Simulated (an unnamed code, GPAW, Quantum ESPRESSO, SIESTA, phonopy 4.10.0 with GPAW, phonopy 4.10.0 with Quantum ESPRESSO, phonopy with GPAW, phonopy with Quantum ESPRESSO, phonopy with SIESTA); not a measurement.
## Te2Mo (P-3m1): frozen phonons in the unit cell

Is this structure of Te2Mo (P-3m1) stable at the zone centre, and do the programs agree?

Method: DFT LDA, scalar-relativistic, plane waves, JTH PAW pseudopotentials (first level), in Quantum ESPRESSO 7.5.

Report form: the programs' logs are mostly left out.

### 1. The starting structure

The cell holds 3 atoms: 1 Mo and 2 Te. Its edges and angles: a = 3.530 Å, b = 3.530 Å, c = 20.000 Å, α = 90.0°, β = 90.0°, γ = 120.0°. Vacuum lies along c.

### 2. A first look

A cheap run with smearing and empty bands tells whether the crystal has a gap, which sets the smearing width and the k meshes later on.

This step: DFT LDA, scalar-relativistic, plane waves, PAW; PAW set soft_1 (unnamed code).

Contents of input.yaml:

```yaml
crystal:
  lattice:
    - [3.53, 0.0, 0.0]
    - [-1.765, 3.05707, 0.0]
    - [0.0, 0.0, 20.0]
  atoms:
    - { symbol: Mo, position: [0.0, 0.0, 0.5] }
    - { symbol: Te, position: [0.333333, 0.666667, 0.5828] }
    - { symbol: Te, position: [0.666667, 0.333333, 0.4172] }
kpoints:
  mp_grid: { grid: [6, 6, 1] }
hamiltonian:
  xc: lda
  pseudopotentials: { kind: paw, paw: { folder: soft_1 }, xc_functional: pbe }
scf:
  occupations: { method: gaussian, width: 0.1 }
output:
  forces: true
  stress: true
  eigenvalues: true
```

Launch:

```sh
> dft run input.yaml --threads 2 --pin off --max-ram 5120MiB --backend cpu --events-out ev --progress --plain --runs-dir out
```

The job ended after 2.9 s (2 threads of Arm Neoverse V2, shared host; peak memory 0.4 GiB; 3.6 s of CPU time).

Numbers from this step:

| Property | Result |
| --- | --- |
| gap on the k-mesh | 0.1745 eV |
| area per atom | 3.597 Å² |

A gap of 0.17 eV on this mesh is too small to trust, so smearing is kept.

### 3. Relaxing the cell, Quantum ESPRESSO LDA

A level has its own equilibrium cell, which is sought here; levels that aren't relaxed below take the first one's cell. Plane waves with JTH PAW potentials: the basis doesn't move with the atoms and converges with the cutoff.

This step: DFT LDA, scalar-relativistic, plane waves, JTH PAW pseudopotentials (Quantum ESPRESSO 7.5).

Contents of relax.py:

```python
import os
import numpy as np
from ase.io import read, write
from ase.calculators.espresso import Espresso, EspressoProfile
from ase.constraints import FixSymmetry
from ase.optimize import BFGS
from ase.filters import FrechetCellFilter

def calculator(label):
    return Espresso(profile=EspressoProfile(command='mpirun -n 2 pw.x -nk 2', pseudo_dir=os.path.abspath('pseudo')), directory=label,
                    pseudopotentials={'Mo': 'Mo.upf', 'Te': 'Te.upf'}, kpts=(12, 12, 1),
                    input_data=dict(ecutwfc=54.0, ecutrho=270.0, occupations='smearing', smearing='fd', degauss=0.00735, conv_thr=1e-10,
                                    mixing_beta=0.7, electron_maxstep=200, tprnfor=True, tstress=True))

atoms = read('POSCAR')
atoms.set_constraint(FixSymmetry(atoms, symprec=1e-3))
atoms.calc = calculator('relax')
opt = BFGS(FrechetCellFilter(atoms, mask=[1, 1, 0, 0, 0, 1]), trajectory='relax.traj')
if not opt.run(fmax=0.002, steps=80):
    raise RuntimeError('relaxation not converged')
print('cell', atoms.cell.cellpar().round(4), 'volume per atom', round(atoms.get_volume() / len(atoms), 4))
```

Contents of POSCAR:

```
Mo Te
 1.0000000000000000
     3.5299999999999998    0.0000000000000000    0.0000000000000000
    -1.7649999999999999    3.0570700000000000    0.0000000000000000
     0.0000000000000000    0.0000000000000000   20.0000000000000000
 Mo  Te 
   1   2
Direct
  0.0000000000000000  0.0000000000000000  0.5000000000000000
  0.3333330000000000  0.6666670000000000  0.5828000000000000
  0.6666670000000000  0.3333330000000000  0.4172000000000001
```

Launch:

```sh
> python relax.py
```

Relaxation path:

| step | energy less that of the first step (eV) | largest force (eV/Å) | volume (Å³) |
| --- | --- | --- | --- |
| 1 | 0.0000 | 2.0299 | 215.83 |
| 2 | -0.1149 | 1.4868 | 217.47 |
| 3 | -0.2448 | 0.3673 | 220.08 |
| 4 | -0.2598 | 0.1642 | 219.44 |
| 5 | -0.2901 | 0.1551 | 215.91 |
| 6 | -0.3189 | 0.3324 | 210.13 |
| 7 | -0.3382 | 0.2620 | 204.64 |
| 8 | -0.3441 | 0.0624 | 202.93 |
| 9 | -0.3445 | 0.0001 | 203.17 |
| 10 | -0.3445 | 0.0001 | 203.24 |

| cell as run | before | after | change |
| --- | --- | --- | --- |
| a (Å) | 3.530 | 3.425 | -3.0 % |
| b (Å) | 3.530 | 3.425 | -3.0 % |

The atoms that moved most (Å, along periodic axes as changes of fractional coordinates times the final cell, across vacuum about the mean position):

| atom | dx | dy | dz | length |
| --- | --- | --- | --- | --- |
| Te2 | 0.000 | 0.000 | 0.200 | 0.200 |
| Te3 | 0.000 | 0.000 | -0.200 | 0.200 |

The relaxed structure:

```
Mo Te
1.0
     3.42547    0.00000    0.00000
    -1.71273    2.96654    0.00000
     0.00000    0.00000   20.00000
Mo Te
1 2
Direct
  0.00000 0.00000 0.50000
  0.33333 0.66667 0.59282
  0.66667 0.33333 0.40718
```

Numbers from this step:

```
area per atom : 3.387 Å²
```

The cutoff is raised for this step, since the stress converges more slowly than the forces and a low one would shrink the cell.

### 4. Forces on displaced atoms, Quantum ESPRESSO LDA (own cell)

At the zone centre all cells move alike, so single atoms of the unit cell are moved, by 0.02 Å along the few directions that symmetry leaves unlike. In this tall cell the chosen directions point almost along c, so the in-plane shifts are only some thousandths of an Å and the in-plane and shear modes carry more noise.

Contents of forces.py:

```python
import os
import numpy as np
from ase.io import read, write
from ase.calculators.espresso import Espresso, EspressoProfile
from glob import glob

def calculator(label):
    return Espresso(profile=EspressoProfile(command='mpirun -n 2 pw.x -nk 2', pseudo_dir=os.path.abspath('pseudo')), directory=label,
                    pseudopotentials={'Mo': 'Mo.upf', 'Te': 'Te.upf'}, kpts=(12, 12, 1),
                    input_data=dict(ecutwfc=40.0, ecutrho=200.0, occupations='smearing', smearing='fd', degauss=0.00735, conv_thr=1e-10,
                                    mixing_beta=0.7, electron_maxstep=200, tprnfor=True, tstress=False))

forces = []
for name in sorted(glob('POSCAR-*')):
    atoms = read(name, format='vasp')
    atoms.calc = calculator(name.replace('POSCAR', 'disp'))
    forces.append(atoms.get_forces())
    print(name, 'energy', round(atoms.get_potential_energy(), 6), 'eV  largest force', round(float(abs(forces[-1]).max()), 5), 'eV/A', flush=True)
np.save('forces.npy', np.array(forces))
```

Contents of POSCAR:

```
Mo Te
 1.0000000000000000
     3.4254698692278427    0.0000000000000000    0.0000000000000000
    -1.7127349096139213    2.9665439410832275    0.0000000000000000
     0.0000000000000000    0.0000000000000000   20.0000000000000000
 Mo  Te 
   1   2
Direct
  0.0000000000000000  0.0000000000000000  0.5000000000000000
  0.3333333333333333  0.6666666666666666  0.5928171000000000
  0.6666666666666666  0.3333333333333333  0.4071829000000000
```

Contents of displace.py:

```python
import phonopy
from phonopy.interface.calculator import read_crystal_structure, write_supercells_with_displacements

cell, info = read_crystal_structure('POSCAR', interface_mode='vasp')
ph = phonopy.Phonopy(cell, supercell_matrix=[1, 1, 1], primitive_matrix='P')
ph.generate_displacements(distance=0.02)
write_supercells_with_displacements('vasp', ph.supercell, ph.supercells_with_displacements)
ph.save('phonopy_disp.yaml')
print(len(ph.supercells_with_displacements), 'displaced supercells of', len(ph.supercell), 'atoms')
```

Launch:

```sh
> python displace.py
> python forces.py
```

The largest force components lie between 0.20 and 0.33 eV/Å. The forces are taken at 40 Ry, well under the cutoff of the relaxation, so they carry a larger basis error.

### 5. Force constants by phonopy, Quantum ESPRESSO LDA (own cell)

Forces over shifts give the constants, symmetry fills in the rest, and the drift of the forces is removed so that the acoustic modes vanish at Γ.

Contents of phonons.py:

```python
import numpy as np
import phonopy

ph = phonopy.load('phonopy_disp.yaml', produce_fc=False, is_nac=False)
f = np.load('forces.npy')
ph.forces = f - f.mean(axis=1, keepdims=True)
ph.produce_force_constants()
ph.symmetrize_force_constants()
ph.run_qpoints([[0, 0, 0]])
print('THz', np.round(ph.qpoints.frequencies[0], 3))
ph.set_irreps([0, 0, 0], degeneracy_tolerance=0.05)
ph.show_irreps()
```

Launch:

```sh
> python phonons.py
```

Numbers from this step:

```
highest optical zone-centre mode (no LO-TO term) : 255.8 cm⁻¹
lowest optical zone-centre mode                  : 114.2 cm⁻¹
```

No LO-TO term; unit eigenvectors of the mass-weighted matrix. Modes at Γ, with each element's share of the kinetic energy:

| mode | frequency (cm⁻¹) | Mo % | Te % |
| --- | --- | --- | --- |
| 1 | 0.0 | 27 | 73 |
| 2 | 0.0 | 27 | 73 |
| 3 | 0.0 | 27 | 73 |
| 4 | 114.2 | 0 | 100 |
| 5 | 114.2 | 0 | 100 |
| 6 | 164.5 | 0 | 100 |
| 7 | 183.6 | 73 | 27 |
| 8 | 183.6 | 73 | 27 |
| 9 | 255.8 | 73 | 27 |

Displacements in mode 4 (114.2 cm⁻¹), the largest set to 1:
```
Mo1  0.00  0.00  0.00
Te2  1.00 -0.38  0.00
Te3 -1.00  0.38  0.00
```

Displacements in mode 8 (183.6 cm⁻¹), the largest set to 1:
```
Mo1 -0.15  1.00  0.00
Te2  0.06 -0.38  0.00
Te3  0.06 -0.38  0.00
```

The lowest optical mode at Γ lies at 114 cm⁻¹.

### 6. Relaxing the cell, GPAW LDA

A level has its own equilibrium cell, which is sought here; levels that aren't relaxed below take the first one's cell. Plane waves don't move with the atoms and converge with the cutoff; the PAW setups add fixed atomic parts.

This step: DFT LDA, scalar-relativistic, plane waves, GPAW PAW setups (GPAW 26.7.0).

Contents of relax.py:

```python
import os
import numpy as np
from ase.io import read, write
from gpaw import GPAW, PW, FermiDirac
from ase.constraints import FixSymmetry
from ase.optimize import BFGS
from ase.filters import FrechetCellFilter

def calculator(label):
    return GPAW(mode=PW(650), xc='LDA', kpts={'size': (12, 12, 1), 'gamma': True}, occupations=FermiDirac(0.1),
                convergence={'forces': 1e-4, 'density': 1e-7}, maxiter=200, txt=label + '.txt')

atoms = read('POSCAR')
atoms.set_constraint(FixSymmetry(atoms, symprec=1e-3))
atoms.calc = calculator('relax')
opt = BFGS(FrechetCellFilter(atoms, mask=[1, 1, 0, 0, 0, 1]), trajectory='relax.traj')
if not opt.run(fmax=0.002, steps=80):
    raise RuntimeError('relaxation not converged')
print('cell', atoms.cell.cellpar().round(4), 'volume per atom', round(atoms.get_volume() / len(atoms), 4))
```

POSCAR is that of step 4.

Launch:

```sh
> mpirun -n 2 gpaw python relax.py
```

Hardware: 2 MPI ranks.

Relaxation path:

| step | energy less that of the first step (eV) | largest force (eV/Å) | volume (Å³) |
| --- | --- | --- | --- |
| 1 | 0.0000 | 0.2266 | 203.24 |
| 2 | -0.0033 | 0.1610 | 202.68 |
| 3 | -0.0077 | 0.0455 | 200.90 |
| 4 | -0.0078 | 0.0383 | 200.86 |
| 5 | -0.0082 | 0.0055 | 200.18 |
| 6 | -0.0082 | 0.0028 | 200.02 |
| 7 | -0.0082 | 0.0002 | 199.99 |

| cell as run | before | after | change |
| --- | --- | --- | --- |
| a (Å) | 3.425 | 3.398 | -0.8 % |
| b (Å) | 3.425 | 3.398 | -0.8 % |

Final coordinates:

```cif
data_structure
_symmetry_space_group_name_H-M 'P 1'
_symmetry_Int_Tables_number 1
_cell_length_a 3.3980
_cell_length_b 3.3980
_cell_length_c 20.0000
_cell_angle_alpha 90.000
_cell_angle_beta 90.000
_cell_angle_gamma 120.000
_cell_volume 199.99
loop_
_atom_site_label
_atom_site_type_symbol
_atom_site_fract_x
_atom_site_fract_y
_atom_site_fract_z
_atom_site_occupancy
Mo1 Mo 0.00000 0.00000 0.50000 1
Te2 Te 0.33333 0.66667 0.59253 1
Te3 Te 0.66667 0.33333 0.40747 1
```

Numbers from this step:

```yaml
area_per_atom: 3.333 Å²
```

The cutoff is raised for this step, since the stress converges more slowly than the forces and a low one would shrink the cell.

### 7. Displaced cells, GPAW LDA (own cell)

In this tall cell the chosen directions point almost along c, so the in-plane shifts are only some thousandths of an Å and the in-plane and shear modes carry more noise.

Contents of forces.py:

```python
import os
import numpy as np
from ase.io import read, write
from gpaw import GPAW, PW, FermiDirac
from glob import glob
from ase.parallel import parprint, world

def calculator(label):
    return GPAW(mode=PW(500), xc='LDA', kpts={'size': (12, 12, 1), 'gamma': True}, occupations=FermiDirac(0.1),
                convergence={'forces': 1e-4, 'density': 1e-7}, maxiter=200, txt=label + '.txt')

forces = []
for name in sorted(glob('POSCAR-*')):
    atoms = read(name, format='vasp')
    atoms.calc = calculator(name.replace('POSCAR', 'disp'))
    forces.append(atoms.get_forces())
    parprint(name, 'energy', round(atoms.get_potential_energy(), 6), 'eV  largest force', round(float(abs(forces[-1]).max()), 5), 'eV/A', flush=True)
if world.rank == 0:
    np.save('forces.npy', np.array(forces))
```

Contents of POSCAR:

```
Mo Te
 1.0000000000000000
     3.3979832156850249    0.0000000000000000    0.0000000000000000
    -1.6989916078425125    2.9427397864163689    0.0000000000000000
     0.0000000000000000    0.0000000000000000   20.0000000000000000
 Mo  Te 
   1   2
Direct
  0.0000000000000000  0.0000000000000000  0.5000000000000000
  0.3333333333333333  0.6666666666666666  0.5925313000000000
  0.6666666666666666  0.3333333333333333  0.4074687000000000
```

displace.py is that of step 4.

Launch:

```sh
> python displace.py
> mpirun -n 2 gpaw python forces.py
```

Hardware: 2 MPI ranks.

Numbers from this step:

```yaml
net_force_left_over_by_displaced_cell: 3.00e-5, 0, 0 eV/Å
```

The largest force components lie between 0.20 and 0.33 eV/Å.

### 8. From forces to phonons, GPAW LDA (own cell)

phonons.py is that of step 5.

Launch:

```sh
> python phonons.py
```

Numbers from this step:

```yaml
highest_optical_zone_centre_mode_no_lo_to_term: 255.3 cm⁻¹
lowest_optical_zone_centre_mode: 114.4 cm⁻¹
```

No LO-TO term; unit eigenvectors of the mass-weighted matrix. The modes at Γ (shares of kinetic energy by element, %):

| mode | frequency (cm⁻¹) | Mo % | Te % |
| --- | --- | --- | --- |
| 1 | 0.0 | 27 | 73 |
| 2 | 0.0 | 27 | 73 |
| 3 | 0.0 | 27 | 73 |
| 4 | 114.4 | 0 | 100 |
| 5 | 114.4 | 0 | 100 |
| 6 | 165.8 | 0 | 100 |
| 7 | 183.8 | 73 | 27 |
| 8 | 183.8 | 73 | 27 |
| 9 | 255.3 | 73 | 27 |

The highest optical mode goes from 255.8 cm⁻¹ in the first level to 255.3 cm⁻¹, in a cell 1.6 % smaller.

### 9. The two compared: Quantum ESPRESSO LDA JTH PAW 40 (own cell) and GPAW LDA 500 (own cell)

Modes are matched by rank at each shared wavevector, so modes of unlike symmetry can be paired where their order differs.

Numbers from this step:

```
root-mean-square difference : 0.61 cm⁻¹
largest difference          : 1.37 cm⁻¹
```

Mode numbers are those of the first run; the acoustic modes at Γ are left out. Frequencies side by side, by row:

| q (reciprocal lattice) | mode | Quantum ESPRESSO LDA JTH PAW 40 (own cell) (cm⁻¹) | GPAW LDA 500 (own cell) (cm⁻¹) |
| --- | --- | --- | --- |
| 0 0 0 | 4 | 114.2 | 114.4 |
| 0 0 0 | 5 | 114.2 | 114.4 |
| 0 0 0 | 6 | 164.5 | 165.8 |
| 0 0 0 | 7 | 183.6 | 183.8 |
| 0 0 0 | 8 | 183.6 | 183.8 |
| 0 0 0 | 9 | 255.8 | 255.3 |

The largest difference on the solved modes is 1.37 cm⁻¹, 0.54 % of the first level's highest frequency.

### 10. The level's own cell, SIESTA LDA SZP

A level has its own equilibrium cell, which is sought here; levels that aren't relaxed below take the first one's cell. Strictly confined atomic orbitals (SZP) keep the basis small; forces then carry an error of the basis and a ripple from the real-space grid.

This step: DFT LDA, numerical atomic orbitals (SZP), PseudoDojo norm-conserving pseudopotentials converted to PSML (SIESTA 5.4.2).

Contents of relax.py:

```python
import os
import numpy as np
from ase.io import read, write
from ase.units import Rydberg
from ase.calculators.siesta import Siesta
from ase.calculators.siesta.parameters import Species
from ase.constraints import FixSymmetry
from ase.optimize import BFGS
from ase.filters import FrechetCellFilter

def calculator(label):
    return Siesta(label='siesta', directory=label, command='mpirun -n 2 siesta < PREFIX.fdf > PREFIX.out', xc='PW92', basis_set='SZP',
                  energy_shift=0.02 * Rydberg, mesh_cutoff=800 * Rydberg, spin='non-polarized', pseudo_path=os.path.abspath('pseudo'), symlink_pseudos=True,
                  species=[Species(symbol=e, basis_set='SZP', pseudopotential=e + '.psml') for e in ['Mo', 'Te']],
                  fdf_arguments={'kgrid.MonkhorstPack': ['12 0 0 0.0', '0 12 0 0.0', '0 0 1 0.0'], 'SCF.DM.Tolerance': 1e-6, 'MaxSCFIterations': 200, 'SCF.MustConverge': True,
                                 'ElectronicTemperature': '0.1 eV', 'SCF.Mixer.Weight': 0.2, 'SCF.Mixer.History': 8, 'Diag.ParallelOverK': True,
                                 'Grid.CellSampling': ['0.5 0.5 0.0', '0.5 0.0 0.5', '0.0 0.5 0.5']})

atoms = read('POSCAR')
atoms.set_constraint(FixSymmetry(atoms, symprec=1e-3))
atoms.calc = calculator('relax')
opt = BFGS(FrechetCellFilter(atoms, mask=[1, 1, 0, 0, 0, 1]), trajectory='relax.traj')
if not opt.run(fmax=0.002, steps=80):
    raise RuntimeError('relaxation not converged')
print('cell', atoms.cell.cellpar().round(4), 'volume per atom', round(atoms.get_volume() / len(atoms), 4))
```

Contents of POSCAR:

```
Mo Te
 1.0000000000000000
     3.4254698692278427    0.0000000000000000    0.0000000000000000
    -1.7127349096139213    2.9665439410832275    0.0000000000000000
     0.0000000000000000    0.0000000000000000   20.0000000000000000
 Mo  Te 
   1   2
Direct
  0.0000000000000000  0.0000000000000000  0.5000000000000000
  0.3333333333333333  0.6666666666666666  0.5928171000000000
  0.6666666666666666  0.3333333333333333  0.4071829000000000
```

Launch:

```sh
> python relax.py
```

Relaxation path:

| step | energy less that of the first step (eV) | largest force (eV/Å) | volume (Å³) |
| --- | --- | --- | --- |
| 1 | 0.0000 | 0.3854 | 203.24 |
| 2 | -0.0086 | 0.3562 | 202.46 |
| 3 | -0.0652 | 0.0749 | 190.30 |
| 4 | -0.0668 | 0.0173 | 191.97 |
| 5 | -0.0668 | 0.0127 | 191.95 |
| 6 | -0.0668 | 0.0012 | 191.86 |

| cell as run | before | after | change |
| --- | --- | --- | --- |
| a (Å) | 3.425 | 3.328 | -2.8 % |
| b (Å) | 3.425 | 3.328 | -2.8 % |

The atoms that moved most (Å, along periodic axes as changes of fractional coordinates times the final cell, across vacuum about the mean position):

| atom | dx | dy | dz | length |
| --- | --- | --- | --- | --- |
| Te2 | 0.000 | 0.000 | 0.078 | 0.078 |
| Te3 | 0.000 | 0.000 | -0.078 | 0.078 |

The relaxed structure:

```
CELL_PARAMETERS angstrom
3.32820 0.00000 0.00000
-1.66410 2.88231 0.00000
0.00000 0.00000 20.00000
ATOMIC_POSITIONS crystal
Mo 0.00000 0.00000 0.50000
Te 0.33333 0.66667 0.59674
Te 0.66667 0.33333 0.40326
```

Numbers from this step:

- area per atom: 3.198 Å²

The free energy falls by 22.3 meV an atom, and the optimiser's largest gradient, the cell's included, ends at 8.2e-4 eV/Å.

(Part 1 of 2 ends here.)

[Host names and launcher messages were left out of these logs when they were recorded.]

[Logs are printed without paths, hosts, clocks, repeated set-up lines and the standing remarks that a program may print on its own settings, such as how far it seeks lower states.]

[Hosts, paths, dates, database ids (printed as entryN), source tags and the programs' standing remarks are cut or masked in the printed files.]
